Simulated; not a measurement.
# Simulated STM of Pd(110)-(3x1)-P, shortbridge site

Aim: Tersoff-Hamann images and vacuum spectra of Pd(110)-(3x1)-P, shortbridge site.

Program: an electronic-structure code. Level of theory: plane-wave DFT, PBE, built-in PAW, in the first sound run; inputs show where later runs differ. Results are calculated unless marked as measured.

## Step 1: Starting point

The cell holds 16 atoms: 15 Pd and 1 P. Cell: a = 3.890 Å, b = 8.252 Å, c = 24.599 Å, α = 90.0°, β = 90.0°, γ = 90.0°. Vacuum lies along c.

## Step 2: Relaxing the slab

The structure is relaxed first, because levels and dipoles at a surface follow the positions of the outer atoms.

input.yaml reads:

```yaml
crystal:
  lattice:
    - [3.89, 0.0, 0.0]
    - [0.0, 8.2519361364, 0.0]
    - [0.0, 0.0, 24.599421235]
  atoms:
    - { symbol: Pd, position: [0.0, 0.0, 0.3455365847] }
    - { symbol: Pd, position: [0.0, 0.33333333, 0.3455365847] }
    - { symbol: Pd, position: [0.0, 0.66666667, 0.3455365847] }
    - { symbol: Pd, position: [0.5, 0.16666667, 0.4014453265] }
    - { symbol: Pd, position: [0.5, 0.5, 0.4014453265] }
    - { symbol: Pd, position: [0.5, 0.83333333, 0.4014453265] }
    - { symbol: Pd, position: [0.0, 0.0, 0.4573540683] }
    - { symbol: Pd, position: [0.0, 0.33333333, 0.4573540683] }
    - { symbol: Pd, position: [0.0, 0.66666667, 0.4573540683] }
    - { symbol: Pd, position: [0.5, 0.16666667, 0.51326281] }
    - { symbol: Pd, position: [0.5, 0.5, 0.51326281] }
    - { symbol: Pd, position: [0.5, 0.83333333, 0.51326281] }
    - { symbol: Pd, position: [0.0, 0.0, 0.5691715518] }
    - { symbol: Pd, position: [0.0, 0.33333333, 0.5691715518] }
    - { symbol: Pd, position: [0.0, 0.66666667, 0.5691715518] }
    - { symbol: P, position: [0.0, 0.1666666667, 0.6544634153] }
kpoints:
  mp_grid: { grid: [7, 4, 1] }
hamiltonian:
  xc: pbe
scf:
  occupations: { method: fermi_dirac, width: 0.1 }
  convergence: { dr2_threshold: 1.0e-08 }
efield:
  axis: 3
  dipole_correction: true
  ramp_position: 0.97
  ramp_width: 0.06
relax:
  f_tol: 0.015
  max_steps: 90
  constraints: [{ sites: [0, 1, 2, 3, 4, 5] }]
output:
  write_potential: true
  write_density: true
  volumetric_format: npy
```

Run with:

```
> dft run input.yaml --threads 4 --pin off --max-ram 12288MiB --backend cpu --events-out ev --progress --plain --runs-dir out
```

Numbers of over 12 decimals in the logs are rounded to 6 here.

Output:

```text
Engine: dft, x86_64-unknown-linux-gnu
Pseudopotentials: kind: paw
Pseudopotential: Pd, paw, valence charge 18, recommended cutoff 420 eV (normal), Pd.paw
Pseudopotential: P, paw, valence charge 5, recommended cutoff 420 eV (normal), P.paw
Functional definition: PBE
  parameter kappa = 0.804
  parameter beta = 0.066725
  exchange = pbe_x(kappa = kappa, mu = beta*pi^2/3)
  correlation = pbe_c(beta = beta)
Crystal: 16 atoms, lattice volume = 789.642 Å³
Basis set: ecut = 420 eV, 15493 PW (Γ), exchange–correlation on 54×120×360 points (8 copies of the dense FFT grid, shifted against one another)
Bands: 165, of which v1, the nominal top of the filled ones, is band 138 counted from 1 (137 counted from 0)
Symmetry: 4 space group operations
Space group: Pmm2 (ITA 25), of the structure as read, at distance tolerance 9.2e-5 Å
k-points: 12 of 28
Non-local potential: Pd, projectors of the file, l = 0: 2, l = 1: 2, l = 2: 2, l = 3: 1
Non-local potential: P, projectors of the file, l = 0: 2, l = 1: 2, l = 2: 2
PAW form: soft (Blöchl's): semilocal exchange-correlation on the pseudo side does not see the compensation charge
PAW one-centre angular grid: Pd, 590 points (default); XC on 64 Gauss nodes
PAW one-centre angular grid: P, 110 points (default); XC on 64 Gauss nodes
Initial density: superposition of atomic densities (neutral atoms: chi_scale 0, normalization atom), corrected by the library's trained network
Initial wavefunctions: pseudopotential atomic-orbital guess
Functional: x = pbe(κ = 0.804, μ = 0.219515), c = pbe(β = 0.066725)
SCF iter   1: F=—  HF=-105342.185439 eV  |F-HF|=—  |Δ(HF+E_count)|=         —  Δρ=5.79e-3  dr2=1.12e0  ethr=1.77e-3  p=-0.065 e·Å  D=-1.49e-2 V/Å  ΔV_dip=0.37 eV  dr2_dipole=4.10e-4  V_vac-E_F(+/−)=4.96/4.60 eV  ⟨swp⟩=7.8  Hψ=9007  notcnv=0  defer=82
efield: sawtooth ramp at fractional position 0.9700 (set: `efield.ramp_position`, or a place that a band, a saddle search or an elastic batch's reference lends), width 0.0600; the density the first Hamiltonian is built on has a dipole p = -0.065 e·Å; the dipole correction subtracts the counter field D = -1.49e-2 V/Å, which shifts the + side's vacuum level by +0.37 eV against the − side's; the planar-averaged density in the ramp window peaks in size at 7.1e-6 e/Å³
preconditioner: auto → LDOS  [metal: Δε(μ)=0.015 eV  Ē_g=6.273 eV  σ=0.100 eV  W_gap=0.04  n_scr=168 (ndim 8)  ℏωp=16.5 eV  f_vac=0.624  D(μ)=30.34/eV (n_scr^D=252)  β→1.0]
SCF iter   2: F=—  HF=-105342.165323 eV  |F-HF|=—  |Δ(HF+E_count)|=   2.01e-2  Δρ=4.15e-3  dr2=1.72e-1  ethr=4.06e-4  p=-0.062 e·Å  D=-1.42e-2 V/Å  ΔV_dip=0.35 eV  dr2_dipole=6.77e-3  V_vac-E_F(+/−)=5.12/4.78 eV  ⟨swp⟩=2.8  Hψ=2867  notcnv=0  defer=132
SCF iter   3: F=—  HF=-105342.145988 eV  |F-HF|=—  |Δ(HF+E_count)|=   1.93e-2  Δρ=1.59e-3  dr2=9.57e-2  ethr=6.26e-5  p=-0.067 e·Å  D=-1.52e-2 V/Å  ΔV_dip=0.37 eV  dr2_dipole=9.29e-4  V_vac-E_F(+/−)=5.12/4.75 eV  ⟨swp⟩=2.0  Hψ=2960  notcnv=0  defer=132
SCF iter   4: F=—  HF=-105342.139454 eV  |F-HF|=—  |Δ(HF+E_count)|=   6.53e-3  Δρ=9.15e-4  dr2=1.10e-2  ethr=3.48e-5  p=-0.065 e·Å  D=-1.48e-2 V/Å  ΔV_dip=0.36 eV  dr2_dipole=3.55e-4  V_vac-E_F(+/−)=5.15/4.79 eV  ⟨swp⟩=2.0  Hψ=2420  notcnv=0  defer=132
SCF iter   5: F=—  HF=-105342.139381 eV  |F-HF|=—  |Δ(HF+E_count)|=   7.25e-5  Δρ=3.25e-4  dr2=1.84e-3  ethr=4.01e-6  p=-0.064 e·Å  D=-1.46e-2 V/Å  ΔV_dip=0.36 eV  dr2_dipole=3.88e-6  V_vac-E_F(+/−)=5.16/4.80 eV  ⟨swp⟩=2.0  Hψ=2599  notcnv=0  defer=132
SCF iter   6: F=—  HF=-105342.139486 eV  |F-HF|=—  |Δ(HF+E_count)|=   1.04e-4  Δρ=1.36e-4  dr2=2.96e-4  ethr=6.70e-7  p=-0.063 e·Å  D=-1.45e-2 V/Å  ΔV_dip=0.36 eV  dr2_dipole=5.69e-6  V_vac-E_F(+/−)=5.15/4.80 eV  ⟨swp⟩=1.8  Hψ=2540  notcnv=0  defer=132
SCF iter   7: F=—  HF=-105342.139485 eV  |F-HF|=—  |Δ(HF+E_count)|=   5.30e-7  Δρ=6.17e-5  dr2=7.05e-5  ethr=1.08e-7  p=-0.063 e·Å  D=-1.44e-2 V/Å  ΔV_dip=0.35 eV  dr2_dipole=2.11e-6  V_vac-E_F(+/−)=5.15/4.80 eV  ⟨swp⟩=1.6  Hψ=1994  notcnv=0  defer=132
SCF iter   8: F=—  HF=-105342.139582 eV  |F-HF|=—  |Δ(HF+E_count)|=   9.68e-5  Δρ=2.35e-5  dr2=8.62e-6  ethr=2.56e-8  p=-0.063 e·Å  D=-1.44e-2 V/Å  ΔV_dip=0.35 eV  dr2_dipole=3.87e-8  V_vac-E_F(+/−)=5.15/4.80 eV  ⟨swp⟩=1.9  Hψ=2118  notcnv=0  defer=132
SCF iter   9: F=—  HF=-105342.138878 eV  |F-HF|=—  |Δ(HF+E_count)|=   7.04e-4  Δρ=1.16e-5  dr2=2.27e-6  ethr=3.13e-9  p=-0.063 e·Å  D=-1.44e-2 V/Å  ΔV_dip=0.35 eV  dr2_dipole=5.08e-9  V_vac-E_F(+/−)=5.15/4.80 eV  ⟨swp⟩=2.0  Hψ=2807  notcnv=0  defer=132
SCF iter  10: F=—  HF=-105342.138879 eV  |F-HF|=—  |Δ(HF+E_count)|=   6.00e-7  Δρ=5.41e-6  dr2=5.18e-7  ethr=8.24e-10  p=-0.063 e·Å  D=-1.44e-2 V/Å  ΔV_dip=0.35 eV  dr2_dipole=2.32e-8  V_vac-E_F(+/−)=5.15/4.80 eV  ⟨swp⟩=2.1  Hψ=2437  notcnv=0  defer=132
SCF iter  11: F=—  HF=-105342.138879 eV  |F-HF|=—  |Δ(HF+E_count)|=   4.60e-7  Δρ=1.93e-6  dr2=6.14e-8  ethr=1.88e-10  p=-0.063 e·Å  D=-1.44e-2 V/Å  ΔV_dip=0.35 eV  dr2_dipole=2.18e-9  V_vac-E_F(+/−)=5.15/4.80 eV  ⟨swp⟩=2.3  Hψ=2534  notcnv=0  defer=132
SCF iter  12: F=—  HF=-105342.138879 eV  |F-HF|=—  |Δ(HF+E_count)|=   3.28e-8  Δρ=7.61e-7  dr2=1.16e-8  ethr=2.23e-11  p=-0.063 e·Å  D=-1.44e-2 V/Å  ΔV_dip=0.35 eV  dr2_dipole=7.41e-10  V_vac-E_F(+/−)=5.15/4.80 eV  ⟨swp⟩=2.1  Hψ=2804  notcnv=0  defer=132
SCF iter  13: F=-105342.138879 eV  HF=-105342.138879 eV  |F-HF|=1.19e-8  |Δ(HF+E_count)|=   1.23e-8  Δρ=4.22e-7  dr2=3.03e-9  ethr=3.64e-12  p=-0.063 e·Å  D=-1.44e-2 V/Å  ΔV_dip=0.35 eV  dr2_dipole=1.96e-11  V_vac-E_F(+/−)=5.15/4.80 eV  ⟨swp⟩=8.1  Hψ=11541  notcnv=0
SCF 1 converged in 13 iterations: F = -105342.138879 eV  dr2 = 3.03e-9
  greatest PAW one-centre occupation: 0.999 electrons in one spin orbital (limit 2), on the Pd atom at site 14 (counted from 0), in its partial waves of l = 0
relax step   1: F+E_penalty+E_count = -105342.13887934 eV  Δ(F+E_penalty+E_count) = +0.000e0 eV  max|allowed force component| = 3.317e0 eV/Å  Δτ_max = 0.0000 Å  (13 SCF iters, accepted)
Initial density: handed on by an earlier stage of this run
Initial wavefunctions: those handed on with the density
iter 1 solved again at ethr=4.94e-4 eV; its pass at ethr=3.10e-3 eV (dr2=1.36e0 eV) is discarded
SCF iter   1: F=—  HF=-105343.042619 eV  |F-HF|=—  |Δ(HF+E_count)|=         —  Δρ=6.59e-3  dr2=1.11e0  ethr=4.94e-4  p=-0.063 e·Å  D=-1.44e-2 V/Å  ΔV_dip=0.35 eV  dr2_dipole=2.84e-1  V_vac-E_F(+/−)=5.15/4.79 eV  ⟨swp⟩=1.4  Hψ=7101  notcnv=0  defer=133
[...]
relax step   4: F+E_penalty+E_count = -105343.21021925 eV  Δ(F+E_penalty+E_count) = -4.532e-2 eV  max|allowed force component| = 1.955e-1 eV/Å  Δτ_max = 0.0458 Å  (11 SCF iters, accepted)
[...]
relax step   5: F+E_penalty+E_count = -105343.21301898 eV  Δ(F+E_penalty+E_count) = -2.800e-3 eV  max|allowed force component| = 3.780e-2 eV/Å  Δτ_max = 0.0271 Å  (10 SCF iters, accepted)
SCF iter   1: F=—  HF=-105343.213882 eV  |F-HF|=—  |Δ(HF+E_count)|=         —  Δρ=2.34e-4  dr2=4.76e-4  ethr=9.56e-7  p=-0.021 e·Å  D=-4.84e-3 V/Å  ΔV_dip=0.12 eV  dr2_dipole=9.13e-7  V_vac-E_F(+/−)=4.88/4.77 eV  ⟨swp⟩=3.6  Hψ=4301  notcnv=0  defer=134
efield: sawtooth ramp at fractional position 0.9700 (set: `efield.ramp_position`, or a place that a band, a saddle search or an elastic batch's reference lends), width 0.0600; the density the first Hamiltonian is built on has a dipole p = -0.021 e·Å; the dipole correction subtracts the counter field D = -4.84e-3 V/Å, which shifts the + side's vacuum level by +0.12 eV against the − side's; the planar-averaged density in the ramp window peaks in size at 2.9e-7 e/Å³
preconditioner: auto → LDOS  [metal: Δε(μ)=0.003 eV  Ē_g=6.429 eV  σ=0.100 eV  W_gap=0.01  n_scr=168 (ndim 8)  ℏωp=16.5 eV  f_vac=0.628  D(μ)=27.61/eV (n_scr^D=222)  β→1.0]
SCF iter   2: F=—  HF=-105343.213876 eV  |F-HF|=—  |Δ(HF+E_count)|=   5.54e-6  Δρ=1.42e-4  dr2=3.60e-4  ethr=1.73e-7  p=-0.020 e·Å  D=-4.70e-3 V/Å  ΔV_dip=0.12 eV  dr2_dipole=3.93e-5  V_vac-E_F(+/−)=4.88/4.76 eV  ⟨swp⟩=2.4  Hψ=3793  notcnv=0  defer=134
SCF iter   3: F=—  HF=-105343.213807 eV  |F-HF|=—  |Δ(HF+E_count)|=   6.97e-5  Δρ=4.49e-5  dr2=3.12e-5  ethr=1.31e-7  p=-0.021 e·Å  D=-4.79e-3 V/Å  ΔV_dip=0.12 eV  dr2_dipole=6.18e-7  V_vac-E_F(+/−)=4.88/4.77 eV  ⟨swp⟩=2.0  Hψ=3312  notcnv=0  defer=134
SCF iter   4: F=—  HF=-105343.213892 eV  |F-HF|=—  |Δ(HF+E_count)|=   8.59e-5  Δρ=1.87e-5  dr2=6.43e-6  ethr=1.13e-8  p=-0.021 e·Å  D=-4.77e-3 V/Å  ΔV_dip=0.12 eV  dr2_dipole=2.99e-7  V_vac-E_F(+/−)=4.88/4.76 eV  ⟨swp⟩=2.9  Hψ=2953  notcnv=0  defer=134
SCF iter   5: F=—  HF=-105343.213145 eV  |F-HF|=—  |Δ(HF+E_count)|=   7.47e-4  Δρ=7.81e-6  dr2=1.04e-6  ethr=2.34e-9  p=-0.021 e·Å  D=-4.77e-3 V/Å  ΔV_dip=0.12 eV  dr2_dipole=9.32e-8  V_vac-E_F(+/−)=4.88/4.76 eV  ⟨swp⟩=2.0  Hψ=2654  notcnv=0  defer=134
SCF iter   6: F=—  HF=-105343.213146 eV  |F-HF|=—  |Δ(HF+E_count)|=   6.38e-7  Δρ=3.85e-6  dr2=2.18e-7  ethr=3.79e-10  p=-0.021 e·Å  D=-4.77e-3 V/Å  ΔV_dip=0.12 eV  dr2_dipole=9.35e-10  V_vac-E_F(+/−)=4.88/4.76 eV  ⟨swp⟩=2.0  Hψ=2369  notcnv=0  defer=134
SCF iter   7: F=—  HF=-105343.213146 eV  |F-HF|=—  |Δ(HF+E_count)|=   1.81e-7  Δρ=1.75e-6  dr2=5.02e-8  ethr=7.94e-11  p=-0.021 e·Å  D=-4.77e-3 V/Å  ΔV_dip=0.12 eV  dr2_dipole=2.17e-10  V_vac-E_F(+/−)=4.88/4.76 eV  ⟨swp⟩=1.6  Hψ=2280  notcnv=0  defer=134
SCF iter   8: F=-105343.213146 eV  HF=-105343.213146 eV  |F-HF|=2.75e-8  |Δ(HF+E_count)|=   5.45e-8  Δρ=4.97e-7  dr2=4.45e-9  ethr=3.64e-12  p=-0.021 e·Å  D=-4.77e-3 V/Å  ΔV_dip=0.12 eV  dr2_dipole=1.89e-10  V_vac-E_F(+/−)=4.88/4.76 eV  ⟨swp⟩=7.8  Hψ=12588  notcnv=0
SCF 6 converged in 8 iterations: F = -105343.213146 eV  dr2 = 4.45e-9
relax step   6: F+E_penalty+E_count = -105343.21314588 eV  Δ(F+E_penalty+E_count) = -1.269e-4 eV  max|allowed force component| = 1.201e-3 eV/Å  Δτ_max = 0.0045 Å  (8 SCF iters, accepted)
NSCF: frozen V_eff on 12 k-points
the band table was solved once a step of the walk had ended and its energy, with any forces and stress, was formed, with the checks that follow a solve (9786 applications of the Hamiltonian). They found nothing against the state; the energy, forces and stress were not computed again (output.eigenvalues in the input reference)
SCF converged after 8 iterations
Free energy (F): -105343.213146 eV
Harris-Foulkes:  -105343.213146 eV  (|F-HF|=2.75e-8)
Internal energy: -105342.327074 eV  (E = F + TS)
E sigma→0 (E₀):  -105342.770110 eV
Entropy (-TS):   -0.886072 eV (-55.379 meV/atom)
Fermi energy:    2.360340 eV
Dipole field:    D = -0.004763 V/Å  (p = -0.020785 e·Å, saw-weighted, corrected)
Work function:   Φ+ = 4.8823 eV   Φ− = 4.7651 eV
Levels:          The Fermi level and band energies are counted from a zero that moves with the ramp; work functions are not
--- Per-component energies (eV) ---
  E_band       = -6718.221938
  E_kinetic    = 7769.051941
  E_local      = -465118.467485  (includes V_loc(G=0)·N_el)
  E_nonlocal   = 3296.988006
  E_hartree    = 227755.454769
  E_xc         = -2580.118754
  E_vxc        = -3218.801270  (∫ρ·V_xc dr)
  E_paw        = -56827.557132  (= ΣΔE_a)
  E_vpaw       = -4956.716061  (= ΣTr[D̂ρ^β])
  E_aug_tail   = 0.003349  (compensation charges beyond the density's cutoff)
  E_efield     = 0.000049  (sawtooth field / dipole correction)
  E_vefield    = -1.195675  (∫n·V_field dr)
  E_ewald      = 180362.318183
  E_smearing   = -0.886072  (= −TS)
  E_closure    = -0.000000  (closes the sum)
  Σ components = -105343.213146   (vs F -105343.213146, Δ=0.00e0)
--- Forces (eV/Å), atoms counted from 1 ---
  atom   1  Pd     0.00000000    -0.00168982     0.24422115
  atom   2  Pd     0.00000000     0.00168982     0.24422115
  atom   3  Pd     0.00000000     0.00000000     0.27533234
  atom   4  Pd    -0.00000000     0.00000000    -0.27108339
  atom   5  Pd    -0.00000000    -0.02683247    -0.24683554
  atom   6  Pd    -0.00000000     0.02683247    -0.24683554
  atom   7  Pd    -0.00000000    -0.00017297    -0.00023896
  atom   8  Pd     0.00000000     0.00017297    -0.00023896
  atom   9  Pd     0.00000000     0.00000000     0.00093225
  atom  10  Pd     0.00000000     0.00000000     0.00081779
  atom  11  Pd     0.00000000     0.00073751    -0.00040625
  atom  12  Pd    -0.00000000    -0.00073751    -0.00040625
  atom  13  Pd     0.00000000     0.00120076    -0.00043649
  atom  14  Pd    -0.00000000    -0.00120076    -0.00043649
  atom  15  Pd     0.00000000     0.00000000     0.00092464
  atom  16  P      0.00000000     0.00000000     0.00045952
  max |Σ_I F_I| component: 9.00e-6 eV/Å
--- Band table (eV; the first three rows and the last of 12) ---
  k-point 0: bands = [... 134 lower, 2.1452, 2.2004, 2.2252, 2.3716, 2.4610, 2.4772, 2.4807, 2.5303, ... 23 higher]
  k-point 1: bands = [... 134 lower, 2.2817, 2.3191, 2.3635, 2.3997, 2.4242, 2.5012, 2.5479, 2.7148, ... 23 higher]
  k-point 2: bands = [... 134 lower, 2.2008, 2.3229, 2.3772, 2.4934, 2.5016, 2.5531, 2.5638, 2.7262, ... 23 higher]
  k-point 11: bands = [... 134 lower, 2.2541, 2.3254, 2.4110, 2.4133, 2.4223, 2.8390, 2.9425, 3.2740, ... 23 higher]
--- Relaxed structure (6 steps of the walk, 6 accepted, 0 SCFs on fresh bases) ---
  F+E_penalty+E_count = -105343.21314588 eV   max|allowed force component| = 1.201e-3 eV/Å
  atoms:
    - { symbol: Pd, position: [0.0, 1.666666665789407e-9, 0.345537] }
    - { symbol: Pd, position: [0.0, 0.333333, 0.345537] }
    - { symbol: Pd, position: [0.0, 0.666667, 0.345537] }
    - { symbol: Pd, position: [0.5, 0.166667, 0.401445] }
    - { symbol: Pd, position: [0.5, 0.500000, 0.401445] }
    - { symbol: Pd, position: [0.5, 0.833333, 0.401445] }
    - { symbol: Pd, position: [2.3994164704245355e-18, -0.000220152, 0.459632] }
    - { symbol: Pd, position: [2.399416470424536e-18, 0.333553, 0.459632] }
    - { symbol: Pd, position: [1.5793157960867328e-18, 0.666667, 0.458854] }
    - { symbol: Pd, position: [0.5, 0.166667, 0.517744] }
    - { symbol: Pd, position: [0.5, 0.500844, 0.518688] }
    - { symbol: Pd, position: [0.5, 0.832489, 0.518688] }
    - { symbol: Pd, position: [4.7942994917714006e-18, -0.00666015, 0.573724] }
    - { symbol: Pd, position: [4.794299491771402e-18, 0.339993, 0.573724] }
    - { symbol: Pd, position: [3.759769814648443e-18, 0.666667, 0.572742] }
    - { symbol: P, position: [-1.621061360030312e-17, 0.166667, 0.639070] }
```

Elapsed: 3.5 min, on 4 threads of Intel Xeon Platinum 8488C (Sapphire Rapids), shared host; peak memory 2.9 GiB; 13 min of CPU time.

The steps of the relaxation:

| step | energy less that of the first step (eV) | largest force component (eV/Å) |
| --- | --- | --- |
| 1 | 0.0000 | 3.3169 |
| 2 | -0.8426 | 1.9492 |
| 3 | -1.0260 | 1.0345 |
| 4 | -1.0713 | 0.1955 |
| 5 | -1.0741 | 0.0378 |
| 6 | -1.0743 | 0.0012 |

The run keeps the 4 symmetry operations that it works with, so distortions that break them were not tested.

The atoms that moved most (Å):

| atom | dx | dy | dz | length |
| --- | --- | --- | --- | --- |
| P16 | 0.000 | 0.000 | -0.379 | 0.379 |
| Pd11 | 0.000 | 0.007 | 0.133 | 0.134 |
| Pd12 | 0.000 | -0.007 | 0.133 | 0.134 |
| Pd14 | 0.000 | 0.055 | 0.112 | 0.125 |
| Pd13 | 0.000 | -0.055 | 0.112 | 0.125 |
| Pd10 | 0.000 | 0.000 | 0.110 | 0.110 |
| Pd15 | 0.000 | 0.000 | 0.088 | 0.088 |
| Pd8 | 0.000 | 0.002 | 0.056 | 0.056 |

The relaxed structure:

```cif
data_structure
_symmetry_space_group_name_H-M 'P 1'
_symmetry_Int_Tables_number 1
_cell_length_a 3.8900
_cell_length_b 8.2519
_cell_length_c 24.5994
_cell_angle_alpha 90.000
_cell_angle_beta 90.000
_cell_angle_gamma 90.000
_cell_volume 789.64
loop_
_atom_site_label
_atom_site_type_symbol
_atom_site_fract_x
_atom_site_fract_y
_atom_site_fract_z
_atom_site_occupancy
Pd1 Pd 0.00000 0.00000 0.34554 1
Pd2 Pd 0.00000 0.33333 0.34554 1
Pd3 Pd 0.00000 0.66667 0.34554 1
Pd4 Pd 0.50000 0.16667 0.40145 1
Pd5 Pd 0.50000 0.50000 0.40145 1
Pd6 Pd 0.50000 0.83333 0.40145 1
Pd7 Pd 0.00000 0.99978 0.45963 1
Pd8 Pd 0.00000 0.33355 0.45963 1
Pd9 Pd 0.00000 0.66667 0.45885 1
Pd10 Pd 0.50000 0.16667 0.51774 1
Pd11 Pd 0.50000 0.50084 0.51869 1
Pd12 Pd 0.50000 0.83249 0.51869 1
Pd13 Pd 0.00000 0.99334 0.57372 1
Pd14 Pd 0.00000 0.33999 0.57372 1
Pd15 Pd 0.00000 0.66667 0.57274 1
P16 P 0.00000 0.16667 0.63907 1
```

Numbers from this step:

| Item | Value |
| --- | --- |
| energy at zero smearing | -105342.7701 eV |
| work function, upper face | 4.882 eV |
| work function, lower face | 4.765 eV |
| dipole along the normal | -0.02078 e·Å |
| step between the vacuum levels | 0.1172 eV |

The relaxation took 6 steps and lowered the energy by 1.1 eV; the largest force on the free atoms ends at 0.0012 eV/Å.

The work function of the upper face is 4.88 eV.

(Part 1 of 3 ends here.)

[Logs are printed without paths, hosts, clocks, repeated set-up lines and the standing remarks that a program may print on its own settings, such as how far it seeks lower states.]

[Hosts, paths, dates, database ids (printed as entryN), source tags and the programs' standing remarks are cut or masked in the printed files.]
